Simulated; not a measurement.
Entries from a set of simulations; values are calculated unless marked as measured.

```json
{"subject": "Simulated STM of 1 layer of PbS on Ag(100)", "lattice_ang": [[4.2002, 0.0, 0.0], [0.0, 4.2002, 0.0], [0.0, 0.0, 25.735]], "atoms": [["Ag", 0.0, 0.5, 0.3303], ["Ag", 0.5, 0.0, 0.3303], ["Ag", 0.0, 0.0, 0.4098], ["Ag", 0.5, 0.5, 0.4098], ["Ag", 1.0, 0.5, 0.4863], ["Ag", 0.5, 0.0, 0.4863], ["Ag", 1.0, 0.0, 0.5583], ["Ag", 0.5, 0.5, 0.5692], ["S", 0.5, 0.5, 0.6672], ["Pb", 1.0, 0.0, 0.6677]], "method": "plane-wave DFT, PBE-D3(BJ), built-in PAW; Tersoff-Hamann images (and 3 further levels or steps)", "program": "unnamed code", "settings_of_one_run": "cutoff 420 eV, 14×14×1 k-mesh, Fermi-Dirac occupations, smearing width 0.05 eV, surface 1 layer of PbS on Ag(100), biases (-0.2, -0.7, -1.5, 0.2, 0.7, 1.5) V, heights (3, 4.5) Å, PAW set soft 2", "cost": "6 runs, 3.3 min in all on 4 threads of Intel Xeon Platinum 8559C (Emerald Rapids), shared host (the runs of this entry)", "notes": "The program’s warnings: xc potential rough in thin density. The metal is strained in the plane to fit the layer, and one registry was run. Spin-orbit coupling is left out, which matters for the bands of elements this heavy.", "results": {"work_function": "4.15 eV", "filled_states_sample_bias_minus_0p2_v_setpoint_the_mean_density_at_3_a": "corrugation 0.71 Å, highest over Pb", "filled_states_sample_bias_minus_0p2_v_setpoint_the_mean_density_at_4p5_a": "corrugation 0.47 Å, highest over Pb", "filled_states_sample_bias_minus_0p7_v_setpoint_the_mean_density_at_3_a": "corrugation 0.69 Å, highest over Pb", "filled_states_sample_bias_minus_0p7_v_setpoint_the_mean_density_at_4p5_a": "corrugation 0.42 Å, highest over Pb", "filled_states_sample_bias_minus_1p5_v_setpoint_the_mean_density_at_3_a": "corrugation 0.52 Å, highest over Pb", "filled_states_sample_bias_minus_1p5_v_setpoint_the_mean_density_at_4p5_a": "corrugation 0.24 Å, highest over Pb", "empty_states_sample_bias_plus_0p2_v_setpoint_the_mean_density_at_3_a": "corrugation 0.80 Å, highest over Pb", "empty_states_sample_bias_plus_0p2_v_setpoint_the_mean_density_at_4p5_a": "corrugation 0.62 Å, highest over Pb", "empty_states_sample_bias_plus_0p7_v_setpoint_the_mean_density_at_3_a": "corrugation 1.1 Å, highest over Pb", "empty_states_sample_bias_plus_0p7_v_setpoint_the_mean_density_at_4p5_a": "corrugation 0.66 Å, highest over Pb", "empty_states_sample_bias_plus_1p5_v_setpoint_the_mean_density_at_3_a": "corrugation 1.1 Å, highest over Pb", "empty_states_sample_bias_plus_1p5_v_setpoint_the_mean_density_at_4p5_a": "corrugation 0.77 Å, highest over Pb"}}
```

[Logs are printed without paths, hosts, clocks, repeated set-up lines and the standing remarks that a program may print on its own settings, such as how far it seeks lower states.]

[Hosts, paths, dates, database ids (printed as entryN), source tags and the programs' standing remarks are cut or masked in the printed files.]
